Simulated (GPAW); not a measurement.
# 1T-NbTe2 monolayer: work function by functional and basis

How far do functional and basis move the work function of 1T-NbTe2 monolayer?

Method: GPAW, PAW setups; layer in a repeated cell with vacuum, relaxation of atoms and in-plane cell, in the first sound run; inputs show where later runs differ, in GPAW 26.7.0.

## 1. The starting structure

The cell holds 3 atoms: 2 Te and 1 Nb. Cell: a = 4.108 Å, b = 4.108 Å, c = 17.254 Å, α = 90.0°, β = 90.0°, γ = 120.0°. Vacuum lies along c.

## 2. Relaxing the atoms

The atoms are relaxed first, since the surface dipole, and with it the work function, follows the positions of the outer layers.

run.py

```python
import json
import numpy as np
from ase import Atoms
from ase.filters import FrechetCellFilter
from ase.optimize import BFGS
from gpaw import GPAW, PW

slab = Atoms(
    ['Te', 'Nb', 'Te'],
    positions=[
        [2.05386, 1.18580, 7.00000],
        [0.00000, 0.00000, 8.62693],
        [-0.00000, 2.37160, 10.25386]],
    cell=[[4.10773, 0.0, 0.0], [-2.05386, 3.5574, 0.0], [0.0, 0.0, 17.2539]],
    pbc=[True, True, True])

slab.calc = GPAW(mode=PW(600), xc='PBE', kpts={'size': (9, 9, 1), 'gamma': True},
                 occupations={'name': 'fermi-dirac', 'width': 0.05}, nbands='160%',
                 convergence={'density': 1e-05}, maxiter=200,
                 symmetry={'tolerance': 1e-3}, txt='slab.txt')
result = {}
# The in-plane cell is free; stress needs a cell that repeats along all three vectors
path = []
opt = BFGS(FrechetCellFilter(slab, mask=[1, 1, 0, 0, 0, 1]), maxstep=0.2)
opt.attach(lambda: path.append((slab.get_potential_energy(), slab.positions.tolist(), slab.get_forces().tolist())))
result['relaxed'] = bool(opt.run(fmax=0.02, steps=45))
result['path'] = path
result['cell'] = slab.cell.tolist()
print('in-plane lattice', slab.cell.cellpar().round(4)[[0, 1, 5]])
energy = slab.get_potential_energy()
fermi = slab.calc.get_fermi_level()
v = slab.calc.get_electrostatic_potential().mean((0, 1)) - fermi
n = slab.calc.get_pseudo_density().mean((0, 1))
L = slab.cell[2, 2]
z = np.arange(len(v)) * L / len(v)
low, high = slab.positions[:, 2].min(), slab.positions[:, 2].max()
below, above = np.interp([low - 4.8, high + 4.8], z, v)
slopes = [np.interp(x, z, np.gradient(v, z)) for x in (low - 4.8, high + 4.8)]
eps = np.array([[slab.calc.get_eigenvalues(k, s) for k in range(len(slab.calc.get_ibz_k_points()))]
                for s in range(slab.calc.get_number_of_spins())]) - fermi
top, bottom = eps[eps < 0].max(), eps[eps > 0].min()
dipole = slab.get_dipole_moment()[2]
print(f'energy {energy:.4f} eV, Fermi level {fermi:.4f} eV, dipole {dipole:.5f} e A')
print(f'potential 4.8 A off the faces, from the Fermi level: lower {below:.4f} eV, upper {above:.4f} eV')
print(f'slope of the potential there: lower {slopes[0]:.5f}, upper {slopes[1]:.5f} eV/A')
print(f'nearest levels on the mesh: {top:.4f} and {bottom:.4f} eV')
print('magnetic moment', round(slab.get_magnetic_moment(), 3))
result.update(energy=energy, fermi=fermi, dipole=dipole, below=below, above=above, slopes=slopes, edges=[top, bottom],
              z=z.tolist(), v=v.tolist(), n=n.tolist(), positions=slab.positions.tolist(),
              forces=slab.get_forces(apply_constraint=False).tolist(), moments=slab.get_magnetic_moments().tolist())
json.dump(result, open('result.json', 'w'))
```

The run is started by

```bash
$ OMP_NUM_THREADS=1 OPENBLAS_NUM_THREADS=1 python run.py
```

The log of the run:

```text
Step          Energy          fmax
BFGS:    0      -17.437239        1.456150
BFGS:    1      -17.496565        1.329739
BFGS:    2      -17.832695        1.156521
BFGS:    3      -17.884908        1.184955
BFGS:    4      -17.984653        0.830004
BFGS:    5      -18.034902        0.294881
BFGS:    6      -18.044027        0.080232
BFGS:    7      -18.044825        0.002153
in-plane lattice [  3.6468   3.6468 119.9999]
energy -18.0294 eV, Fermi level 0.3414 eV, dipole -0.00097 e A
potential 4.8 A off the faces, from the Fermi level: lower 4.6035 eV, upper 4.6053 eV
slope of the potential there: lower -0.00072, upper -0.00017 eV/A
nearest levels on the mesh: -0.0474 and 0.0203 eV
magnetic moment 0.0
```

The job ended after 3.4 min (1 thread of Intel Xeon Platinum 8375C at 2.90GHz (Ice Lake), shared host; peak memory 0.31 GiB).

This step gave:

```yaml
dipole_along_the_normal: -9.71e-4 e·Å
levels_nearest_the_fermi_level_on_the_mesh: -0.04743, 0.02028 eV from the Fermi level
```

Table of electrostatic potential energy of an electron (without an applied field's), less the Fermi level, planar mean by z:

```
z (Å)  electrostatic potential energy of an electron (without an applied field's), less the Fermi level, planar mean (eV)
    0                                                                                                                4.60
    1                                                                                                                4.60
    2                                                                                                                4.60
    3                                                                                                                4.60
    4                                                                                                                4.57
    5                                                                                                                4.16
    6                                                                                                               -2.24
    7                                                                                                               -16.2
    8                                                                                                               -6.25
    9                                                                                                               -11.4
   10                                                                                                               -9.67
   11                                                                                                               -7.96
   12                                                                                                                3.70
   13                                                                                                                4.55
   14                                                                                                                4.60
   15                                                                                                                4.61
   16                                                                                                                4.60
   17                                                                                                                4.60
```

The pseudo valence density, planar mean by z:

```
z (Å)  pseudo valence density, planar mean (e/Å³)
  3.0                                      7.8e-5
  3.5                                      3.0e-4
  4.0                                     0.00119
  4.5                                     0.00481
  5.0                                      0.0196
  5.5                                      0.0748
  6.0                                       0.223
  6.5                                       0.203
  7.0                                       0.214
  7.5                                       0.336
  8.0                                       0.409
  8.5                                       0.962
  9.0                                       0.653
  9.5                                       0.326
 10.0                                       0.333
 10.5                                       0.117
 11.0                                       0.273
 11.5                                       0.138
 12.0                                      0.0389
 12.5                                     0.00954
 13.0                                     0.00239
 13.5                                      6.1e-4
 14.0                                      1.6e-4
 14.5                                      4.1e-5
```

The relaxation lowered the energy of the cell by 0.612 eV (energies extrapolated to zero smearing; the optimiser's log prints free energies). The largest force left on a free atom is 0.0016 eV/Å.

## 3. Plane waves, PBE

With the geometry fixed, the planar mean of the potential gives the vacuum level on each side.

This step: GPAW, PAW setups; slab in vacuum (GPAW 26.7.0).

The cell differs from the one that the last finished run ended in (c 17.254 → 17.719 Å).

Changes to run.py since step 2:

```diff
@@ -3,4 +3,2 @@
 from ase import Atoms
-from ase.filters import FrechetCellFilter
-from ase.optimize import BFGS
 from gpaw import GPAW, PW
@@ -10,21 +8,14 @@
     positions=[
-        [2.05386, 1.18580, 7.00000],
-        [0.00000, 0.00000, 8.62693],
-        [-0.00000, 2.37160, 10.25386]],
-    cell=[[4.10773, 0.0, 0.0], [-2.05386, 3.5574, 0.0], [0.0, 0.0, 17.2539]],
-    pbc=[True, True, True])
+        [1.82342, 1.05275, 7.00000],
+        [0.00000, 0.00000, 8.85944],
+        [0.00000, 2.10551, 10.71889]],
+    cell=[[3.64684, 0.0, 0.0], [-1.82342, 3.15826, 0.0], [0.0, 0.0, 17.7189]],
+    pbc=[True, True, False])
 
-slab.calc = GPAW(mode=PW(600), xc='PBE', kpts={'size': (9, 9, 1), 'gamma': True},
+slab.calc = GPAW(mode=PW(400), xc='PBE', kpts={'size': (9, 9, 1), 'gamma': True},
                  occupations={'name': 'fermi-dirac', 'width': 0.05}, nbands='160%',
                  convergence={'density': 1e-05}, maxiter=200,
+                 poissonsolver={'dipolelayer': 'xy'},
                  symmetry={'tolerance': 1e-3}, txt='slab.txt')
 result = {}
-# The in-plane cell is free; stress needs a cell that repeats along all three vectors
-path = []
-opt = BFGS(FrechetCellFilter(slab, mask=[1, 1, 0, 0, 0, 1]), maxstep=0.2)
-opt.attach(lambda: path.append((slab.get_potential_energy(), slab.positions.tolist(), slab.get_forces().tolist())))
-result['relaxed'] = bool(opt.run(fmax=0.02, steps=45))
-result['path'] = path
-result['cell'] = slab.cell.tolist()
-print('in-plane lattice', slab.cell.cellpar().round(4)[[0, 1, 5]])
 energy = slab.get_potential_energy()
```

The log of the run:

```text
energy -17.9938 eV, Fermi level 0.2124 eV, dipole -0.00066 e A
potential 4.8 A off the faces, from the Fermi level: lower 4.6026 eV, upper 4.6051 eV
slope of the potential there: lower -0.00027, upper 0.00027 eV/A
nearest levels on the mesh: -0.0476 and 0.0204 eV
magnetic moment 0.0
```

Run time: 15 s. Hardware: 1 thread; peak memory 0.19 GiB.

Numbers from this step:

```yaml
dipole_along_the_normal: -6.62e-4 e·Å
levels_nearest_the_fermi_level_on_the_mesh: -0.04760, 0.02036 eV from the Fermi level
upper_work_function: 4.605 eV
lower_work_function: 4.603 eV
```

The electrostatic potential energy of an electron (without an applied field's), less the Fermi level, planar mean by z:

```
z (Å)  electrostatic potential energy of an electron (without an applied field's), less the Fermi level, planar mean (eV)
  0.0                                                                                                                4.60
  0.5                                                                                                                4.60
  1.0                                                                                                                4.60
  1.5                                                                                                                4.60
  2.0                                                                                                                4.60
  2.5                                                                                                                4.60
  3.0                                                                                                                4.60
  3.5                                                                                                                4.60
  4.0                                                                                                                4.59
  4.5                                                                                                                4.54
  5.0                                                                                                                4.37
  5.5                                                                                                                3.67
  6.0                                                                                                               0.894
  6.5                                                                                                               -8.37
  7.0                                                                                                               -19.1
  7.5                                                                                                               -9.33
  8.0                                                                                                               -3.98
  8.5                                                                                                               -11.7
  9.0                                                                                                               -15.7
  9.5                                                                                                               -6.03
 10.0                                                                                                               -5.25
 10.5                                                                                                               -16.5
 11.0                                                                                                               -14.7
 11.5                                                                                                               -1.99
 12.0                                                                                                                2.88
 12.5                                                                                                                4.17
 13.0                                                                                                                4.50
 13.5                                                                                                                4.58
 14.0                                                                                                                4.60
 14.5                                                                                                                4.60
 15.0                                                                                                                4.60
 15.5                                                                                                                4.61
 16.0                                                                                                                4.61
 16.5                                                                                                                4.61
 17.0                                                                                                                4.61
 17.5                                                                                                                4.60
```

The pseudo valence density, planar mean oscillates, so the rows of the table below give means over windows of 1 Å about each position, cut where the curve ends. Its maxima inside the range that stand out by 2 % of the span (Å: e/Å³): 6.5: 0.279, 8.9: 1.05, 11.2: 0.279. Its minima: 7.0: 0.103, 10.8: 0.103.

Pseudo valence density, planar mean against z; means over each step:

z (Å), pseudo valence density, planar mean (e/Å³) and a bar:
```
        3       0.00 
        4       0.00 
        5       0.01 #
        6       0.15 ######
        7       0.21 ########
        8       0.40 ###############
        9       0.78 ##############################
       10       0.32 ############
       11       0.20 ########
       12       0.09 ###
       13       0.01 
       14       0.00 
       15       0.00
```

The potential is flat to 2.7e-4 eV/Å where it is read, so the vacuum is wide enough.

[end of part 1 of 3]

[Logs are printed without paths, hosts, clocks, repeated set-up lines and the standing remarks that a program may print on its own settings, such as how far it seeks lower states.]

[Hosts, paths, dates, database ids (printed as entryN), source tags and the programs' standing remarks are cut or masked in the printed files.]
